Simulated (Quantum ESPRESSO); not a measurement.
# Angle-resolved view of the (001) face of hcp Ti (10-atom slab), part 2 of 4

Wanted: the bands by layer, the work function or ionisation potential, and valence spectra of the (001) face of hcp Ti (10-atom slab).

Quantum ESPRESSO 7.5; DFT, PBEsol, plane waves, ultrasoft GBRV pseudopotentials, scalar-relativistic.

So far: The starting structure; Relaxing the atoms.

### Step 3. Self-consistent run

The self-consistent run comes first.

Input file scf.in:

```
&control
  calculation = 'scf'
  prefix = 'pes'
  outdir = './tmp'
  pseudo_dir = './pp'
  tprnfor = .true.
/
&system
  ibrav = 0
  nat = 10
  ntyp = 1
  ecutwfc = 40.0
  ecutrho = 200.0
  occupations = 'smearing'
  nbnd = 71
  smearing = 'fd'
  degauss = 0.00367
/
&electrons
  conv_thr = 6e-08
  mixing_beta = 0.3
  electron_maxstep = 120
  mixing_mode = 'local-TF'
/
ATOMIC_SPECIES
Ti 47.8670 ti_pbesol_v1.4.uspp.F.UPF
CELL_PARAMETERS angstrom
 2.951000090 0.000000000 0.000000000
 1.475500050 2.555639860 0.000000000
 0.000000000 0.000000000 35.074569030
ATOMIC_POSITIONS crystal
Ti 0.000000000 0.000000000 0.791024360
Ti 0.666666670 0.666666670 0.730817350
Ti 0.000000000 0.000000000 0.665115810
Ti 0.666666670 0.666666670 0.600141730
Ti 0.000000000 0.000000000 0.533380580
Ti 0.666666670 0.666666670 0.466619420
Ti 0.000000000 0.000000000 0.399858270
Ti 0.666666670 0.666666670 0.334884190
Ti 0.000000000 0.000000000 0.269182650
Ti 0.666666670 0.666666670 0.208975640
K_POINTS automatic
18 18 1 0 0 0
```

Run with:

```
$ OMP_NUM_THREADS=1 mpirun -n 4 pw.x -nk 4 -in scf.in > scf.out
```

What it wrote:

```text
[banner, memory and clock lines left out]
Program PWSCF v.7.5 starts

          URL

     Message from routine setup:
     using ibrav=0 with symmetry is DISCOURAGED, use correct ibrav instead

     G-vector sticks info

     bravais-lattice index     =            0
     lattice parameter (alat)  =       5.5766  a.u.
     unit-cell volume          =    1785.0806 (a.u.)^3
     number of atoms/cell      =           10
     number of atomic types    =            1
     number of electrons       =       120.00
     number of Kohn-Sham states=           71
     kinetic-energy cutoff     =      40.0000  Ry
     charge density cutoff     =     200.0000  Ry
     scf convergence threshold =      6.0E-08
     mixing beta               =       0.3000
     number of iterations used =            8  local-TF  mixing
     Exchange-correlation= SLA  PW   PSX  PSC
                           (   1   4  10   8   0   0   0)

     celldm(1)=   5.576582  celldm(2)=   0.000000  celldm(3)=   0.000000
     celldm(4)=   0.000000  celldm(5)=   0.000000  celldm(6)=   0.000000

     crystal axes: (cart. coord. in units of alat)
               a(1) = (   1.000000   0.000000   0.000000 )
               a(2) = (   0.500000   0.866025   0.000000 )
               a(3) = (   0.000000   0.000000  11.885655 )

     reciprocal axes: (cart. coord. in units 2 pi/alat)
               b(1) = (  1.000000 -0.577351  0.000000 )
               b(2) = (  0.000000  1.154701  0.000000 )
               b(3) = (  0.000000  0.000000  0.084135 )

     PseudoPot. # 1 for Ti read from file:
     ./pp/ti_pbesol_v1.4.uspp.F.UPF
     Pseudo is Ultrasoft + core correction, Zval = 12.0
     Generated by new atomic code, or converted to UPF format
     Using radial grid of  851 points,  6 beta functions with:
                l(1) =   0
                l(2) =   0
                l(3) =   1
                l(4) =   1
                l(5) =   2
                l(6) =   2
     Q(r) pseudized with  6 coefficients,  rinner =    1.000   1.000   1.000
                                                       1.000   1.000

     atomic species   valence    mass     pseudopotential
     Ti               12.00    47.86700     Ti( 1.00)

     12 Sym. Ops., with inversion, found ( 6 have fractional translation)

   Cartesian axes

     site n.     atom                  positions (alat units)
         1        Ti     tau(   1) = (   0.0000000   0.0000000   9.4018427  )
         2        Ti     tau(   2) = (   1.0000000   0.5773500   8.6862429  )
         3        Ti     tau(   3) = (   0.0000000   0.0000000   7.9053371  )
         4        Ti     tau(   4) = (   1.0000000   0.5773500   7.1330776  )
         5        Ti     tau(   5) = (   0.0000000   0.0000000   6.3395776  )
         6        Ti     tau(   6) = (   1.0000000   0.5773500   5.5460775  )
         7        Ti     tau(   7) = (   0.0000000   0.0000000   4.7525775  )
         8        Ti     tau(   8) = (   1.0000000   0.5773500   3.9803180  )
         9        Ti     tau(   9) = (   0.0000000   0.0000000   3.1994121  )
        10        Ti     tau(  10) = (   1.0000000   0.5773500   2.4838124  )

     number of k points=    37  Fermi-Dirac smearing, width (Ry)=  0.0037
                       cart. coord. in units 2pi/alat
        k(    1) = (   0.0000000   0.0000000   0.0000000), wk =   0.0061728
        k(    2) = (   0.0000000   0.0641501   0.0000000), wk =   0.0370370
        k(    3) = (   0.0000000   0.1283001   0.0000000), wk =   0.0370370
        k(    4) = (   0.0000000   0.1924502   0.0000000), wk =   0.0370370
        k(    5) = (   0.0000000   0.2566002   0.0000000), wk =   0.0370370
        k(    6) = (   0.0000000   0.3207503   0.0000000), wk =   0.0370370
        k(    7) = (   0.0000000   0.3849004   0.0000000), wk =   0.0370370
        k(    8) = (   0.0000000   0.4490504   0.0000000), wk =   0.0370370
        k(    9) = (   0.0000000   0.5132005   0.0000000), wk =   0.0370370
        k(   10) = (   0.0000000  -0.5773505   0.0000000), wk =   0.0185185
        k(   11) = (   0.0555556   0.0962251   0.0000000), wk =   0.0370370
        k(   12) = (   0.0555556   0.1603751   0.0000000), wk =   0.0740741
        k(   13) = (   0.0555556   0.2245252   0.0000000), wk =   0.0740741
        k(   14) = (   0.0555556   0.2886753   0.0000000), wk =   0.0740741
        k(   15) = (   0.0555556   0.3528253   0.0000000), wk =   0.0740741
        k(   16) = (   0.0555556   0.4169754   0.0000000), wk =   0.0740741
[...]
k(   30) = (   0.1666667  -0.6094256   0.0000000), wk =   0.0740741
        k(   31) = (   0.2222222   0.3849004   0.0000000), wk =   0.0370370
        k(   32) = (   0.2222222  -0.7056507   0.0000000), wk =   0.0740741
        k(   33) = (   0.2222222  -0.6415006   0.0000000), wk =   0.0740741
        k(   34) = (   0.2222222  -0.5773505   0.0000000), wk =   0.0370370
        k(   35) = (   0.2777778  -0.6735756   0.0000000), wk =   0.0370370
        k(   36) = (   0.2777778  -0.6094256   0.0000000), wk =   0.0740741
        k(   37) = (   0.3333333  -0.5773505   0.0000000), wk =   0.0123457

     Dense  grid:    85535 G-vectors     FFT dimensions: (  27,  27, 300)

     Smooth grid:    61143 G-vectors     FFT dimensions: (  24,  24, 270)

     Check: negative core charge=   -0.000006

     Initial potential from superposition of free atoms

     starting charge     109.9996, renormalised to     120.0000

     negative rho (up, down):  2.005E-02 0.000E+00
     Starting wfcs are  100 randomized atomic wfcs

     per-process dynamical memory:   157.0 Mb

     Self-consistent Calculation

     iteration #  1     ecut=    40.00 Ry     beta= 0.30
     Davidson diagonalization with overlap
     ethr =  1.00E-02,  avg # of iterations =  5.2

     negative rho (up, down):  2.118E-02 0.000E+00

     total energy              =   -1192.33821668 Ry
     estimated scf accuracy    <       6.40954629 Ry

     iteration #  2     ecut=    40.00 Ry     beta= 0.30
     Davidson diagonalization with overlap
     ethr =  5.34E-03,  avg # of iterations =  1.8

     negative rho (up, down):  3.037E-02 0.000E+00

     total energy              =   -1190.27134898 Ry
     estimated scf accuracy    <       3.54051815 Ry

     iteration #  3     ecut=    40.00 Ry     beta= 0.30
     Davidson diagonalization with overlap
     ethr =  2.95E-03,  avg # of iterations =  3.1

     negative rho (up, down):  2.656E-02 0.000E+00

     total energy              =   -1191.22831573 Ry
     estimated scf accuracy    <       0.37371365 Ry

     iteration #  4     ecut=    40.00 Ry     beta= 0.30
[...]
-25.3845 -25.3845 -25.3599 -25.3599 -25.3380 -25.3380 -25.3004 -25.3004
   -25.2987 -25.2987 -25.2721 -25.2672 -25.2013 -25.2013 -25.2012 -25.2012
     1.1565   1.3617   1.7291   2.1922   2.7409   3.3185   3.8253   4.2130
     4.4398   4.5582   7.0790   7.0952   7.3706   7.4355   7.6883   7.7899
     7.8101   7.8101   7.8286   7.8287   7.8414   7.8419   7.8748   7.8749
     7.9532   7.9533   7.9836   7.9845   7.9925   8.0247   8.0657

          k = 0.0000 0.0642 0.0000 (  7699 PWs)   bands (ev):

   -49.3567 -49.3566 -49.3401 -49.3118 -49.2814 -49.2497 -49.2109 -49.2065
   -49.0881 -49.0881 -26.0389 -26.0194 -25.9711 -25.8998 -25.7837 -25.6392
   -25.5150 -25.4485 -25.4411 -25.4310 -25.4310 -25.4226 -25.4137 -25.4123
   -25.3962 -25.3885 -25.3700 -25.3634 -25.3478 -25.3407 -25.3166 -25.3130
   -25.3030 -25.3012 -25.2663 -25.2639 -25.2128 -25.2127 -25.2035 -25.2035
     1.2422   1.4462   1.8113   2.2719   2.8180   3.3935   3.8997   4.2868
     4.5108   4.6271   7.0343   7.0615   7.2712   7.3528   7.5643   7.6837
     7.7307   7.7591   7.7964   7.8162   7.8289   7.8545   7.8730   7.8878
     7.9037   7.9077   7.9233   8.0020   8.0392   8.0890   8.1121

          k = 0.0000 0.1283 0.0000 (  7691 PWs)   bands (ev):

[...]
7.9878   8.0075   8.0216   8.0539   8.1123   8.1179   8.1425

          k = 0.0000 0.1925 0.0000 (  7688 PWs)   bands (ev):

[...]
7.9983   8.0955   8.1127   8.1218   8.1953   8.2322   8.2579

          k = 0.0000 0.2566 0.0000 (  7664 PWs)   bands (ev):

[...]
7.8751   8.0709   8.1607   8.1628   8.1831   8.1992   8.2641

          k = 0.0000 0.3208 0.0000 (  7620 PWs)   bands (ev):

[...]
7.8545   8.0593   8.0620   8.0764   8.1015   8.1700   8.2244

          k = 0.0000 0.3849 0.0000 (  7614 PWs)   bands (ev):

[...]
7.9189   7.9612   7.9834   8.0485   8.1506   8.1755   8.2243

          k = 0.0000 0.4491 0.0000 (  7612 PWs)   bands (ev):

[...]
8.0097   8.0587   8.0782   8.1136   8.2898   8.3278   8.3679

          k = 0.0000 0.5132 0.0000 (  7600 PWs)   bands (ev):

[...]
8.1189   8.2009   8.2115   8.3047   8.3847   8.4622   8.4888

          k = 0.0000-0.5774 0.0000 (  7632 PWs)   bands (ev):

[...]
8.1643   8.2676   8.2749   8.2938   8.4744   8.5174   8.5853

          k = 0.0556 0.0962 0.0000 (  7701 PWs)   bands (ev):

[...]
7.9597   7.9756   8.0097   8.0496   8.0827   8.1255   8.1403

          k = 0.0556 0.1604 0.0000 (  7677 PWs)   bands (ev):

[...]
8.0147   8.0857   8.0967   8.1086   8.1475   8.1778   8.2584

          k = 0.0556 0.2245 0.0000 (  7678 PWs)   bands (ev):

[...]
7.9091   8.0583   8.1468   8.1666   8.2260   8.2455   8.2551

          k = 0.0556 0.2887 0.0000 (  7659 PWs)   bands (ev):

[...]
7.8024   7.9971   8.0340   8.0974   8.2066   8.2307   8.2510

          k = 0.0556 0.3528 0.0000 (  7615 PWs)   bands (ev):

[...]
7.8299   7.8821   8.0517   8.0572   8.1410   8.1848   8.2090

          k = 0.0556 0.4170 0.0000 (  7586 PWs)   bands (ev):

[...]
7.8260   7.9920   8.0197   8.0709   8.1040   8.2174   8.2552

          k = 0.0556 0.4811 0.0000 (  7596 PWs)   bands (ev):

[...]
k = 0.0556-0.6094 0.0000 (  7601 PWs)   bands (ev):

[...]
k = 0.1111 0.1925 0.0000 (  7695 PWs)   bands (ev):

[...]
k = 0.1111 0.2566 0.0000 (  7669 PWs)   bands (ev):

[...]
k = 0.1111 0.3208 0.0000 (  7636 PWs)   bands (ev):

[...]
k = 0.1111 0.3849 0.0000 (  7605 PWs)   bands (ev):

[...]
k = 0.1111 0.4491 0.0000 (  7609 PWs)   bands (ev):

[...]
k = 0.1111-0.6415 0.0000 (  7596 PWs)   bands (ev):

[...]
k = 0.1111-0.5774 0.0000 (  7584 PWs)   bands (ev):

[...]
k = 0.1667 0.2887 0.0000 (  7641 PWs)   bands (ev):

[...]
k = 0.1667 0.3528 0.0000 (  7612 PWs)   bands (ev):

[...]
k = 0.1667 0.4170 0.0000 (  7613 PWs)   bands (ev):

[...]
k = 0.1667-0.6736 0.0000 (  7603 PWs)   bands (ev):

[...]
k = 0.1667-0.6094 0.0000 (  7592 PWs)   bands (ev):

[...]
7.5750   7.6704   7.7560   7.8179   7.8504   8.1211   8.1237

          k = 0.2222 0.3849 0.0000 (  7612 PWs)   bands (ev):

[...]
7.5045   7.5078   7.6060   7.8360   8.0029   8.1154   8.1424

          k = 0.2222-0.7057 0.0000 (  7596 PWs)   bands (ev):

[...]
7.4476   7.4626   7.5354   7.6893   7.8349   7.9709   7.9888

          k = 0.2222-0.6415 0.0000 (  7606 PWs)   bands (ev):

[...]
7.4229   7.4622   7.5554   7.6352   7.7108   7.8760   7.8811

          k = 0.2222-0.5774 0.0000 (  7590 PWs)   bands (ev):

[...]
7.4484   7.5358   7.5572   7.5746   7.6443   7.8678   7.8683

          k = 0.2778-0.6736 0.0000 (  7600 PWs)   bands (ev):

[...]
7.3741   7.4177   7.4667   7.5339   7.6591   7.8067   7.8243

          k = 0.2778-0.6094 0.0000 (  7596 PWs)   bands (ev):

[...]
7.3549   7.4132   7.4401   7.4733   7.5393   7.6903   7.6999

          k = 0.3333-0.5774 0.0000 (  7608 PWs)   bands (ev):

   -49.2602 -49.2602 -49.2126 -49.2126 -49.1967 -49.1967 -49.1543 -49.1543
   -49.0393 -49.0393 -25.8670 -25.8670 -25.8516 -25.8516 -25.8260 -25.8260
   -25.7867 -25.7845 -25.7751 -25.7751 -25.7722 -25.7351 -25.6974 -25.6974
   -25.6883 -25.6338 -25.5953 -25.5953 -25.5838 -25.5680 -25.5161 -25.5161
   -25.4688 -25.4688 -25.4627 -25.4626 -25.3668 -25.3668 -25.3210 -25.3210
     5.5430   5.5605   5.6886   5.7789   5.8522   5.8522   5.8976   5.8976
     5.9122   5.9596   5.9670   6.0064   6.0064   6.0348   6.0403   6.1269
     6.1269   6.4739   6.4739   7.0933   7.0933   7.2059   7.2059   7.3462
     7.3462   7.3915   7.3916   7.4509   7.4509   7.6016   7.6016

     the Fermi energy is     7.2689 ev

!    total energy              =   -1191.30282830 Ry
     estimated scf accuracy    <       0.00000003 Ry
     smearing contrib. (-TS)   =      -0.00762258 Ry
     internal energy E=F+TS    =   -1191.29520572 Ry

     The total energy is F=E-TS. E is the sum of the following terms:
     one-electron contribution =   -9414.98965668 Ry
     hartree contribution      =    4720.35073003 Ry
     xc contribution           =    -178.53309109 Ry
     ewald contribution        =    3681.87681203 Ry

     convergence has been achieved in  25 iterations

     negative rho (up, down):  1.333E-02 0.000E+00

     Forces acting on atoms (cartesian axes, Ry/au):

     atom    1 type  1   force =     0.00000000    0.00000000   -0.00021296
     atom    2 type  1   force =     0.00000000    0.00000000    0.00284670
     atom    3 type  1   force =     0.00000000    0.00000000   -0.00752458
     atom    4 type  1   force =     0.00000000    0.00000000   -0.00548983
     atom    5 type  1   force =     0.00000000    0.00000000   -0.00049494
     atom    6 type  1   force =     0.00000000    0.00000000    0.00049494
     atom    7 type  1   force =     0.00000000    0.00000000    0.00548983
     atom    8 type  1   force =     0.00000000    0.00000000    0.00752458
     atom    9 type  1   force =     0.00000000    0.00000000   -0.00284670
     atom   10 type  1   force =     0.00000000    0.00000000    0.00021296

     Total force =     0.013795     Total SCF correction =     0.000683

     XML data file, charge density, pseudopotentials, collected wavefunctions

                                        0.00s GPU  (    1209 calls)
```

It took 9.4 min on 4 MPI ranks of Intel Xeon at 2.50GHz (Skylake/Cascade Lake), shared host.

This step gave:

```
free energy  : -16208.5007 eV
Fermi energy : 7.269 eV
```

### Step 4. Planar potential and vacuum level

pp.x writes the bare plus Hartree potential and average.x takes its planar mean, whose flat part in the vacuum is the vacuum level.

Input file pp.in:

```
&inputpp
  prefix = 'pes'
  outdir = './tmp'
  filplot = 'v.dat'
  plot_num = 11
/
```

Input file average.in:

```
1
v.dat
1.0
400
3
3.779
```

Run with:

```
$ OMP_NUM_THREADS=1 pp.x -in pp.in > pp.out
$ OMP_NUM_THREADS=1 average.x < average.in > average.out
```

What it wrote:

```text
[banner, memory and clock lines left out]
Program POST-PROC v.7.5 starts

          URL

     ./tmp/pes.save/

     IMPORTANT: XC functional enforced from input :
     Exchange-correlation= PBESOL
                           (   1   4  10   8   0   0   0)
     Any further DFT definition will be discarded
     Please, verify this is what you really want

     G-vector sticks info

     Check: negative core charge=   -0.000006

     negative rho (up, down):  1.333E-02 0.000E+00

     Calling punch_plot, plot_num =  11
     Writing data to file  v.dat
     Message from routine chdens:
     namelist plot not found or invalid, exiting
```

The job ended after 5.1 s (1 MPI rank).

Numbers from this step:

```yaml
work_function_upper_face: 4.476 eV
work_function_lower_face: 4.476 eV
```

The planar mean, electrostatic potential oscillates, so the rows of the table below give means over windows of 2.28 Å about each position, cut where the curve ends. Its maxima inside the range that stand out by 2 % of the span (Å: eV): 8.4: -1.64, 10.6: -0.552, 12.9: -0.687, 15.2: -0.272, 17.5: -0.255, 19.9: -0.272, 22.2: -0.687, 24.5: -0.552, 26.7: -1.64. Its minima: 7.4: -19.4, 9.5: -19.2, 11.8: -19.3, 14.0: -19.4, 16.4: -19.3, 18.7: -19.3, 21.0: -19.4, 23.3: -19.3, 25.6: -19.2, 27.7: -19.4.

From the Fermi level. Planar mean, electrostatic potential against z; means over each step:

```
z (Å)  planar mean, electrostatic potential (eV)
 1.14                                       4.48
 3.42                                       4.45
 5.70                                       1.31
 7.98                                      -9.99
10.26                                      -8.73
12.54                                      -8.92
14.82                                      -8.49
17.10                                      -8.54
19.38                                      -8.59
21.66                                      -8.94
23.94                                      -8.80
26.22                                      -9.76
28.50                                      -6.63
30.78                                       4.31
33.06                                       4.48
```

[end of part 2 of 4]

[Logs are printed without paths, hosts, clocks, repeated set-up lines and the standing remarks that a program may print on its own settings, such as how far it seeks lower states.]

[Hosts, paths, dates, database ids (printed as entryN), source tags and the programs' standing remarks are cut or masked in the printed files.]

[Maps of the electrostatic potential energy from the unnamed code leave out the sawtooth potential of an applied field or a dipole correction, so their vacuum need not be flat; work functions include it.]
